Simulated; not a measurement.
# A single-molecule junction: (CH2)2 chain with thiolate ends, between Au (111) faces with adatoms

Aim: how well does this molecule conduct, and through which levels?

Main program and level: unnamed code; DFT PBE, plane waves, PAW; relaxation of a junction, electrodes held but for their tips, in the first sound run; inputs show where later runs differ.

## (1) Set-up

The cell holds 55 atoms: 47 Au, 2 S, 2 C and 4 H. Its edges and angles: a = 8.825 Å, b = 8.825 Å, c = 21.537 Å, α = 90.0°, β = 90.0°, γ = 60.0°. Electrodes: Au (111) 3x3 face with an adatom; the apex atoms were set 7.463 Å apart; the free molecule is SCCS. Regions: lower lead, 28 atoms (28 Au); bridge, 8 atoms (2 S, 2 C and 4 H); upper lead, 19 atoms (19 Au). The structure is stacked along c, and the current runs across the ab planes.

## (2) Relaxation of the scattering region

The bridge and the electrodes' tips relax, while 45 atoms stay at the lead's spacing, so that the ends still repeat as a lead.

File input.yaml:

```yaml
crystal:
  lattice:
    - [8.8246926292, 0.0, 0.0]
    - [4.4123463146, 7.6424079975, 0.0]
    - [0.0, 0.0, 21.5371614036]
  atoms:
    - { symbol: Au, position: [0.833333333, 0.833333333, 0.0] }
    - { symbol: Au, position: [0.833333333, 0.166666667, 0.0] }
    - { symbol: Au, position: [0.833333333, 0.5, 0.0] }
    - { symbol: Au, position: [0.166666667, 0.833333333, 0.0] }
    - { symbol: Au, position: [0.166666667, 0.166666667, 0.0] }
    - { symbol: Au, position: [0.166666667, 0.5, 0.0] }
    - { symbol: Au, position: [0.5, 0.833333333, 0.0] }
    - { symbol: Au, position: [0.5, 0.166666667, 0.0] }
    - { symbol: Au, position: [0.5, 0.5, 0.0] }
    - { symbol: Au, position: [0.944444444, 0.944444444, 0.111517812] }
    - { symbol: Au, position: [0.944444444, 0.277777778, 0.111517812] }
    - { symbol: Au, position: [0.944444444, 0.611111111, 0.111517812] }
    - { symbol: Au, position: [0.277777778, 0.944444444, 0.111517812] }
    - { symbol: Au, position: [0.277777778, 0.277777778, 0.111517812] }
    - { symbol: Au, position: [0.277777778, 0.611111111, 0.111517812] }
    - { symbol: Au, position: [0.611111111, 0.944444444, 0.111517812] }
    - { symbol: Au, position: [0.611111111, 0.277777778, 0.111517812] }
    - { symbol: Au, position: [0.611111111, 0.611111111, 0.111517812] }
    - { symbol: Au, position: [0.055555556, 0.055555556, 0.223035624] }
    - { symbol: Au, position: [0.055555556, 0.388888889, 0.223035624] }
    - { symbol: Au, position: [0.055555556, 0.722222222, 0.223035624] }
    - { symbol: Au, position: [0.388888889, 0.055555556, 0.223035624] }
    - { symbol: Au, position: [0.388888889, 0.388888889, 0.223035624] }
    - { symbol: Au, position: [0.388888889, 0.722222222, 0.223035624] }
    - { symbol: Au, position: [0.722222222, 0.055555556, 0.223035624] }
    - { symbol: Au, position: [0.722222222, 0.388888889, 0.223035624] }
    - { symbol: Au, position: [0.722222222, 0.722222222, 0.223035624] }
    - { symbol: Au, position: [0.5, 0.5, 0.32674719] }
    - { symbol: S, position: [0.50397868, 0.394554687, 0.426051887] }
    - { symbol: C, position: [0.597157128, 0.512687428, 0.464830441] }
    - { symbol: C, position: [0.609844503, 0.487312936, 0.535169485] }
    - { symbol: S, position: [0.398533506, 0.605446141, 0.573948178] }
    - { symbol: H, position: [0.520778647, 0.651484299, 0.452484616] }
    - { symbol: H, position: [0.728820365, 0.46269896, 0.445835271] }
    - { symbol: H, position: [0.691519739, 0.53730099, 0.554164597] }
    - { symbol: H, position: [0.672262442, 0.348516147, 0.547515329] }
    - { symbol: Au, position: [0.5, 0.5, 0.67325281] }
    - { symbol: Au, position: [0.277777778, 0.277777778, 0.776964376] }
    - { symbol: Au, position: [0.277777778, 0.611111111, 0.776964376] }
    - { symbol: Au, position: [0.277777778, 0.944444444, 0.776964376] }
    - { symbol: Au, position: [0.611111111, 0.277777778, 0.776964376] }
    - { symbol: Au, position: [0.611111111, 0.611111111, 0.776964376] }
    - { symbol: Au, position: [0.611111111, 0.944444444, 0.776964376] }
    - { symbol: Au, position: [0.944444444, 0.277777778, 0.776964376] }
    - { symbol: Au, position: [0.944444444, 0.611111111, 0.776964376] }
    - { symbol: Au, position: [0.944444444, 0.944444444, 0.776964376] }
    - { symbol: Au, position: [0.388888889, 0.388888889, 0.888482188] }
    - { symbol: Au, position: [0.388888889, 0.722222222, 0.888482188] }
    - { symbol: Au, position: [0.388888889, 0.055555556, 0.888482188] }
    - { symbol: Au, position: [0.722222222, 0.388888889, 0.888482188] }
    - { symbol: Au, position: [0.722222222, 0.722222222, 0.888482188] }
    - { symbol: Au, position: [0.722222222, 0.055555556, 0.888482188] }
    - { symbol: Au, position: [0.055555556, 0.388888889, 0.888482188] }
    - { symbol: Au, position: [0.055555556, 0.722222222, 0.888482188] }
    - { symbol: Au, position: [0.055555556, 0.055555556, 0.888482188] }
kpoints:
  mp_grid: { grid: [2, 2, 1] }
scf:
  occupations: { method: fermi_dirac, width: 0.1 }
hamiltonian:
  xc: pbe
relax:
  constraints:
    - { sites: [0, 1, 2, 3, 4, 5, 6, 7, 8, 9, 10, 11, 12, 13, 14, 15, 16, 17, 18, 19, 20, 21, 22, 23, 24, 25, 26, 37, 38, 39, 40, 41, 42, 43, 44, 45, 46, 47, 48, 49, 50, 51, 52, 53, 54] }
  f_tol: 0.05
  max_steps: 35
```

Launch:

```console
dft run input.yaml --threads 16 --pin off --max-ram 61440MiB --backend cuda --events-out ev --progress --plain --runs-dir out --max-vram 78GiB
```

Numbers of over 12 decimals in the logs are rounded to 6 here.

Output:

```text
Warning: the atoms were moved onto the symmetric positions of the space group found under crystal.symmetry.tolerance 1.0e-5 (fractional; no operation is sought that the atoms, as they stand in a round, miss by more than twice it, and no atom is moved by as much as it), and the run uses the moved positions. Before a round's move an operation carried an atom to 7.80e-6 Å from where it should land, the largest such dist [...]
Engine: dft, aarch64-unknown-linux-gnu
Pseudopotentials: kind: paw
Pseudopotential: Au, paw, valence charge 19, recommended cutoff 420 eV (normal), Au.paw
Pseudopotential: S, paw, valence charge 6, recommended cutoff 420 eV (normal), S.paw
Pseudopotential: C, paw, valence charge 4, recommended cutoff 420 eV (normal), C.paw
Pseudopotential: H, paw, valence charge 1, recommended cutoff 420 eV (normal), H.paw
Functional definition: PBE
  parameter kappa = 0.804
  parameter beta = 0.066725
  exchange = pbe_x(kappa = kappa, mu = beta*pi^2/3)
  correlation = pbe_c(beta = beta)
device memory: the entry about to start is reckoned to put 12.9 GiB on a device that reports 159.4 GiB free (of which the cap on the GPU budget leaves the run 78.0 GiB)
GPU FFT provider: cuFFT
GPU libraries: cuBLAS 13.8.1, cuFFT 12.4.0, cuSOLVER 12.3.2
GPU matrix products: emulated (plane waves: as basis.precision tells), large ones in fixed point in workspaces of 1.00 GiB
Crystal: 55 atoms, lattice volume = 1452.507 Å³
Basis set: ecut = 420 eV, 28325 PW (Γ), exchange–correlation on 120×120×288 points (8 copies of the dense FFT grid, shifted against one another)
Bands: 551, of which v1, the nominal top of the filled ones, is band 459 counted from 1 (458 counted from 0)
Symmetry: 2 space group operations
Space group: C2 (ITA 5), of the structure as read, at distance tolerance 1.1e-4 Å
k-points: 3 of 4
Non-local potential: Au, projectors of the file, l = 0: 3, l = 1: 2, l = 2: 2, l = 3: 1
Non-local potential: S, projectors of the file, l = 0: 2, l = 1: 2, l = 2: 2
Non-local potential: C, projectors of the file, l = 0: 2, l = 1: 2, l = 2: 1
Non-local potential: H, projectors of the file, l = 0: 2, l = 1: 1
PAW form: soft (Blöchl's): semilocal exchange-correlation on the pseudo side does not see the compensation charge
PAW one-centre angular grid: Au, 590 points (default); XC on 64 Gauss nodes
PAW one-centre angular grid: S, 110 points (default); XC on 64 Gauss nodes
PAW one-centre angular grid: C, 110 points (default); XC on 64 Gauss nodes
PAW one-centre angular grid: H, 110 points (default); XC on 64 Gauss nodes
Initial density: superposition of atomic densities (neutral atoms: chi_scale 0, normalization atom), corrected by the library's trained network
Initial wavefunctions: pseudopotential atomic-orbital guess
GPU buffer pool allocated for 518400 grid points (all kernels)
GPU transforms: local potential and band sums: pruned to the plane-wave sphere, on 60×60×144
Functional: x = pbe(κ = 0.804, μ = 0.219515), c = pbe(β = 0.066725)
SCF iter   1: F=—  HF=-620380.836248 eV  |F-HF|=—  |Δ(HF+E_count)|=         —  Δρ=5.39e-3  dr2=7.16e0  ethr=1.77e-3  ⟨swp⟩=6.0  Hψ=6301  notcnv=0  defer=65
preconditioner: auto → LDOS  [metal: Δε(μ)=0.043 eV  Ē_g=8.920 eV  σ=0.100 eV  W_gap=0.11  n_scr=412 (ndim 8)  ℏωp=22.7 eV  f_vac=0.334  D(μ)=34.77/eV (n_scr^D=212)  β→1.0]
SCF iter   2: F=—  HF=-620380.534895 eV  |F-HF|=—  |Δ(HF+E_count)|=   3.01e-1  Δρ=5.98e-3  dr2=2.46e0  ethr=7.81e-4  ⟨swp⟩=2.0  Hψ=1920  notcnv=0  defer=187
SCF iter   3: F=—  HF=-620380.437551 eV  |F-HF|=—  |Δ(HF+E_count)|=   9.73e-2  Δρ=1.42e-3  dr2=4.12e-1  ethr=2.68e-4  ⟨swp⟩=1.0  Hψ=1902  notcnv=0  defer=180
SCF iter   4: F=—  HF=-620380.436733 eV  |F-HF|=—  |Δ(HF+E_count)|=   8.18e-4  Δρ=7.28e-4  dr2=2.67e-2  ethr=4.49e-5  ⟨swp⟩=1.7  Hψ=1469  notcnv=0  defer=180
SCF iter   5: F=—  HF=-620380.437243 eV  |F-HF|=—  |Δ(HF+E_count)|=   5.10e-4  Δρ=5.55e-4  dr2=2.23e-2  ethr=2.91e-6  ⟨swp⟩=2.0  Hψ=1750  notcnv=0  defer=178
SCF iter   6: F=—  HF=-620380.435931 eV  |F-HF|=—  |Δ(HF+E_count)|=   1.31e-3  Δρ=1.14e-4  dr2=2.82e-4  ethr=2.44e-6  ⟨swp⟩=2.0  Hψ=2264  notcnv=0  defer=178
SCF iter   7: F=—  HF=-620380.435857 eV  |F-HF|=—  |Δ(HF+E_count)|=   7.31e-5  Δρ=3.87e-5  dr2=8.44e-5  ethr=3.08e-8  ⟨swp⟩=2.0  Hψ=2434  notcnv=0  defer=178
SCF iter   8: F=-620380.435836 eV  HF=-620380.435849 eV  |F-HF|=1.34e-5  |Δ(HF+E_count)|=   8.11e-6  Δρ=1.63e-5  dr2=1.50e-5  ethr=6.82e-9  ⟨swp⟩=4.0  Hψ=4770  notcnv=0
SCF 1 converged in 8 iterations: F = -620380.435836 eV  dr2 = 1.50e-5
  greatest PAW one-centre occupation: 1.000 electrons in one spin orbital (limit 2), on the Au atom at site 40 (counted from 0), in its partial waves of l = 0
relax step   1: F+E_penalty+E_count = -620380.43583592 eV  Δ(F+E_penalty+E_count) = +0.000e0 eV  max|allowed force component| = 4.771e-1 eV/Å  Δτ_max = 0.0000 Å  (8 SCF iters, dr2 threshold 6.25e-5 eV, accepted)
device memory: the entry about to start is reckoned to put 12.2 GiB (of the 12.9 GiB reckoned in all, the device holds 0.7 GiB already) on a device that reports 158.7 GiB free (of which the cap on the GPU budget leaves the run 77.3 GiB)
GPU FFT provider: cuFFT
GPU libraries: cuBLAS 13.8.1, cuFFT 12.4.0, cuSOLVER 12.3.2
GPU matrix products: emulated (plane waves: as basis.precision tells), large ones in fixed point in workspaces of 1.00 GiB
Initial density: handed on by an earlier stage of this run
Initial wavefunctions: those handed on with the density
GPU buffer pool allocated for 518400 grid points (all kernels)
GPU transforms: local potential and band sums: pruned to the plane-wave sphere, on 60×60×144
iter 1 solved again at ethr=6.95e-5 eV; its pass at ethr=3.10e-3 eV (dr2=6.38e-1 eV) is discarded
SCF iter   1: F=—  HF=-620380.647314 eV  |F-HF|=—  |Δ(HF+E_count)|=         —  Δρ=8.77e-3  dr2=6.47e-1  ethr=6.95e-5  ⟨swp⟩=2.0  Hψ=6192  notcnv=0  defer=177
preconditioner: auto → LDOS  [metal: Δε(μ)=0.130 eV  Ē_g=9.018 eV  σ=0.100 eV  W_gap=0.30  n_scr=412 (ndim 8)  ℏωp=22.7 eV  f_vac=0.337  D(μ)=32.08/eV (n_scr^D=186)  β→1.0]
SCF iter   2: F=—  HF=-620380.596275 eV  |F-HF|=—  |Δ(HF+E_count)|=   5.10e-2  Δρ=3.28e-3  dr2=2.49e-1  ethr=6.95e-5  ⟨swp⟩=3.0  Hψ=3537  notcnv=0  defer=177
SCF iter   3: F=—  HF=-620380.536984 eV  |F-HF|=—  |Δ(HF+E_count)|=   5.93e-2  Δρ=1.09e-3  dr2=2.37e-2  ethr=2.72e-5  ⟨swp⟩=3.0  Hψ=3088  notcnv=0  defer=179
SCF iter   4: F=—  HF=-620380.516312 eV  |F-HF|=—  |Δ(HF+E_count)|=   2.07e-2  Δρ=2.25e-4  dr2=1.29e-3  ethr=2.59e-6  ⟨swp⟩=2.3  Hψ=2654  notcnv=0  defer=183
[...]
SCF converged after 3 iterations
Free energy (F): -620380.650881 eV
Harris-Foulkes:  -620380.650881 eV  (|F-HF|=2.32e-8)
Internal energy: -620379.602351 eV  (E = F + TS)
E sigma→0 (E₀):  -620380.126616 eV
Entropy (-TS):   -1.048530 eV (-19.064 meV/atom)
Fermi energy:    9.447671 eV
--- Per-component energies (eV) ---
  E_band       = -19320.307048
  E_kinetic    = 28830.570856
  E_local      = -697389.487834  (includes V_loc(G=0)·N_el)
  E_nonlocal   = 3613.600959
  E_hartree    = 337941.744802
  E_xc         = -11009.130987
  E_vxc        = -13228.611342  (∫ρ·V_xc dr)
  E_paw        = -457621.544831  (= ΣΔE_a)
  E_vpaw       = -17029.912112  (= ΣTr[D̂ρ^β])
  E_aug_tail   = 0.060207  (compensation charges beyond the density's cutoff)
  E_ewald      = 175254.584476
  E_smearing   = -1.048530  (= −TS)
  E_closure    = -0.000000  (closes the sum)
  Σ components = -620380.650881   (vs F -620380.650881, Δ=0.00e0)
--- Forces (eV/Å), atoms counted from 1 ---
  atom   1  Au    -0.01146672    -0.00573704    -0.00859318
  atom   2  Au     0.00731661    -0.00474902    -0.00701902
  atom   3  Au     0.00979218     0.00000000     0.00000000
  atom   4  Au     0.00039155     0.00293156    -0.00134134
  atom   5  Au    -0.01146672     0.00573704     0.00859318
  atom   6  Au    -0.00195418     0.00000000     0.00000000
  atom   7  Au     0.00731661     0.00474902     0.00701902
  atom   8  Au     0.00039155    -0.00293156     0.00134134
  atom   9  Au    -0.01349310     0.00000000     0.00000000
  atom  10  Au    -0.00241290     0.00187035    -0.22654679
  atom  11  Au    -0.06364012     0.02584243    -0.15735673
  atom  12  Au    -0.00476818     0.01733311    -0.22268065
  atom  13  Au     0.00024621    -0.06206220    -0.17716459
  atom  14  Au     0.05252577     0.02970163    -0.19048396
  atom  15  Au     0.00654969    -0.00127048    -0.31477986
  atom  16  Au     0.00882388    -0.01220665    -0.23052860
  atom  17  Au     0.00253236     0.00284534    -0.31391286
  atom  18  Au    -0.00362175     0.00696347    -0.32530569
  atom  19  Au     0.00065993     0.00313773     0.06527893
  atom  20  Au     0.01407746    -0.00082681     0.10261243
  atom  21  Au    -0.08285963     0.04392427     0.13411314
  atom  22  Au     0.00629974     0.01410577     0.09669251
  atom  23  Au    -0.22304070    -0.09924880     0.15919300
  atom  24  Au    -0.03346019     0.21000699     0.24808750
  atom  25  Au    -0.00735678    -0.11741040     0.11092699
  atom  26  Au     0.25276416    -0.13087515     0.13063355
  atom  27  Au     0.08434331     0.04604495     0.15122916
  atom  28  Au    -0.00155197     0.00163881    -0.01344686
  atom  29  S      0.00671465    -0.00199304     0.00653555
  atom  30  C     -0.00565879     0.00489204    -0.00330746
  atom  31  C     -0.00565879    -0.00489204     0.00330746
  atom  32  S      0.00671465     0.00199304    -0.00653555
  atom  33  H      0.00717246    -0.00438864    -0.00162381
  atom  34  H     -0.00783556    -0.00528635     0.00484623
  atom  35  H     -0.00783556     0.00528635    -0.00484623
  atom  36  H      0.00717246     0.00438864     0.00162381
  atom  37  Au    -0.00155197    -0.00163881     0.01344686
  atom  38  Au    -0.08285963    -0.04392427    -0.13411314
  atom  39  Au    -0.22304070     0.09924880    -0.15919300
  atom  40  Au    -0.00735678     0.11741040    -0.11092699
[...]
atom  44  Au     0.08434331    -0.04604495    -0.15122916
  atom  45  Au     0.01407746     0.00082681    -0.10261243
  atom  46  Au     0.00629974    -0.01410577    -0.09669251
  atom  47  Au     0.00654969     0.00127048     0.31477986
  atom  48  Au     0.00253236    -0.00284534     0.31391286
  atom  49  Au    -0.00241290    -0.00187035     0.22654679
  atom  50  Au    -0.00362175    -0.00696347     0.32530569
  atom  51  Au    -0.06364012    -0.02584243     0.15735673
  atom  52  Au     0.00024621     0.06206220     0.17716459
  atom  53  Au    -0.00476818    -0.01733311     0.22268065
  atom  54  Au     0.05252577    -0.02970163     0.19048396
  atom  55  Au     0.00882388     0.01220665     0.23052860
  max |Σ_I F_I| component: 1.66e-4 eV/Å
--- Relaxed structure (8 steps of the walk, 8 accepted, 0 SCFs on fresh bases) ---
  F+E_penalty+E_count = -620380.65088094 eV   max|allowed force component| = 1.345e-2 eV/Å
  atoms:
    - { symbol: Au, position: [0.833333, 0.833333, 2.1699813648088412e-17] }
    - { symbol: Au, position: [0.833333, 0.166667, 2.1699813648088412e-17] }
    - { symbol: Au, position: [0.833333, 0.5, 2.1699813648088412e-17] }
    - { symbol: Au, position: [0.166667, 0.833333, 2.1699813648088412e-17] }
    - { symbol: Au, position: [0.166667, 0.166667, 2.1699813648088412e-17] }
    - { symbol: Au, position: [0.166667, 0.5, 2.1699813648088412e-17] }
    - { symbol: Au, position: [0.500000, 0.833333, 2.1699813648088412e-17] }
    - { symbol: Au, position: [0.5, 0.166667, 2.1699813648088412e-17] }
    - { symbol: Au, position: [0.5, 0.5, 2.1699813648088412e-17] }
    - { symbol: Au, position: [0.944444, 0.944444, 0.111518] }
    - { symbol: Au, position: [0.944444, 0.277778, 0.111518] }
    - { symbol: Au, position: [0.944444, 0.611111, 0.111518] }
    - { symbol: Au, position: [0.277778, 0.944444, 0.111518] }
    - { symbol: Au, position: [0.277777778, 0.277778, 0.111518] }
    - { symbol: Au, position: [0.277777778, 0.611111, 0.111518] }
    - { symbol: Au, position: [0.611111, 0.944444, 0.111518] }
    - { symbol: Au, position: [0.611111111, 0.277778, 0.111518] }
    - { symbol: Au, position: [0.611111111, 0.611111, 0.111518] }
    - { symbol: Au, position: [0.055556, 0.055556, 0.223036] }
    - { symbol: Au, position: [0.055556, 0.388888889, 0.223036] }
    - { symbol: Au, position: [0.055556, 0.722222, 0.223036] }
    - { symbol: Au, position: [0.388889, 0.055556, 0.223036] }
    - { symbol: Au, position: [0.388889, 0.388888889, 0.223036] }
    - { symbol: Au, position: [0.388889, 0.722222, 0.223036] }
    - { symbol: Au, position: [0.722222, 0.055556, 0.223036] }
    - { symbol: Au, position: [0.722222, 0.388888889, 0.223036] }
    - { symbol: Au, position: [0.722222, 0.722222, 0.223036] }
    - { symbol: Au, position: [0.506420, 0.502594, 0.324607] }
    - { symbol: S, position: [0.516468, 0.436285, 0.427186] }
    - { symbol: C, position: [0.637154, 0.528588, 0.466015] }
    - { symbol: C, position: [0.665742, 0.471412, 0.533985] }
    - { symbol: S, position: [0.452753, 0.563715, 0.572814] }
    - { symbol: H, position: [0.562441, 0.671807, 0.462487] }
    - { symbol: H, position: [0.764163, 0.480776, 0.443006] }
    - { symbol: H, position: [0.744939, 0.519224, 0.556994] }
    - { symbol: H, position: [0.734249, 0.328193, 0.537513] }
    - { symbol: Au, position: [0.509014, 0.497406, 0.675393] }
    - { symbol: Au, position: [0.277777778, 0.277778, 0.776964376] }
    - { symbol: Au, position: [0.277777778, 0.611111, 0.776964376] }
    - { symbol: Au, position: [0.277778, 0.944444, 0.776964376] }
    - { symbol: Au, position: [0.611111111, 0.277778, 0.776964376] }
    - { symbol: Au, position: [0.611111111, 0.611111, 0.776964376] }
    - { symbol: Au, position: [0.611111, 0.944444, 0.776964376] }
    - { symbol: Au, position: [0.944444, 0.277778, 0.776964376] }
    - { symbol: Au, position: [0.944444, 0.611111, 0.776964376] }
    - { symbol: Au, position: [0.944444, 0.944444, 0.776964376] }
    - { symbol: Au, position: [0.388889, 0.388888889, 0.888482] }
    - { symbol: Au, position: [0.388889, 0.722222, 0.888482] }
    - { symbol: Au, position: [0.388889, 0.055556, 0.888482] }
    - { symbol: Au, position: [0.722222, 0.388888889, 0.888482] }
    - { symbol: Au, position: [0.722222, 0.722222, 0.888482] }
    - { symbol: Au, position: [0.722222, 0.055556, 0.888482] }
    - { symbol: Au, position: [0.055556, 0.388888889, 0.888482] }
    - { symbol: Au, position: [0.055556, 0.722222, 0.888482] }
    - { symbol: Au, position: [0.055556, 0.055556, 0.888482] }
```

Run time: 6.8 s. Hardware: 1 × NVIDIA GB200 with 16 threads of Arm Neoverse V2, shared host; peak memory 1.6 GiB.

This run has no spin polarisation although its electron count is odd.

Relaxation path:

```tsv
step	energy less that of the first step (eV)	largest force component (eV/Å)
1	0.0000	0.4771
2	-0.0929	0.8665
3	-0.1804	0.2225
4	-0.2057	0.0495
5	-0.2057	0.0495
6	-0.2132	0.0506
7	-0.2150	0.0135
8	-0.2150	0.0134
```

The run keeps the 2 symmetry operations that it works with, so distortions that break them were not tested.

The atoms that moved most (Å):

```tsv
atom	dx	dy	dz	length
H36	0.457	-0.155	-0.215	0.529
H33	0.457	0.155	0.215	0.529
C30	0.423	0.122	0.026	0.441
C31	0.423	-0.122	-0.026	0.441
S32	0.294	-0.319	-0.024	0.435
S29	0.294	0.319	0.024	0.435
H34	0.392	0.138	-0.061	0.420
H35	0.392	-0.138	0.061	0.420
```

Numbers from this step:

```
energy at zero smearing : -620380.1266 eV
```

The largest force component on a free atom ends at 0.013 eV/Å, under the limit of 0.05. The apex atoms end 7.56 Å apart, and their nearest bridge atoms lie at 2.28 Å (Au–S) and 2.28 Å (Au–S).

(Part 1 of 2 ends here.)

[Logs are printed without paths, hosts, clocks, repeated set-up lines and the standing remarks that a program may print on its own settings, such as how far it seeks lower states.]

[Hosts, paths, dates, database ids (printed as entryN), source tags and the programs' standing remarks are cut or masked in the printed files.]
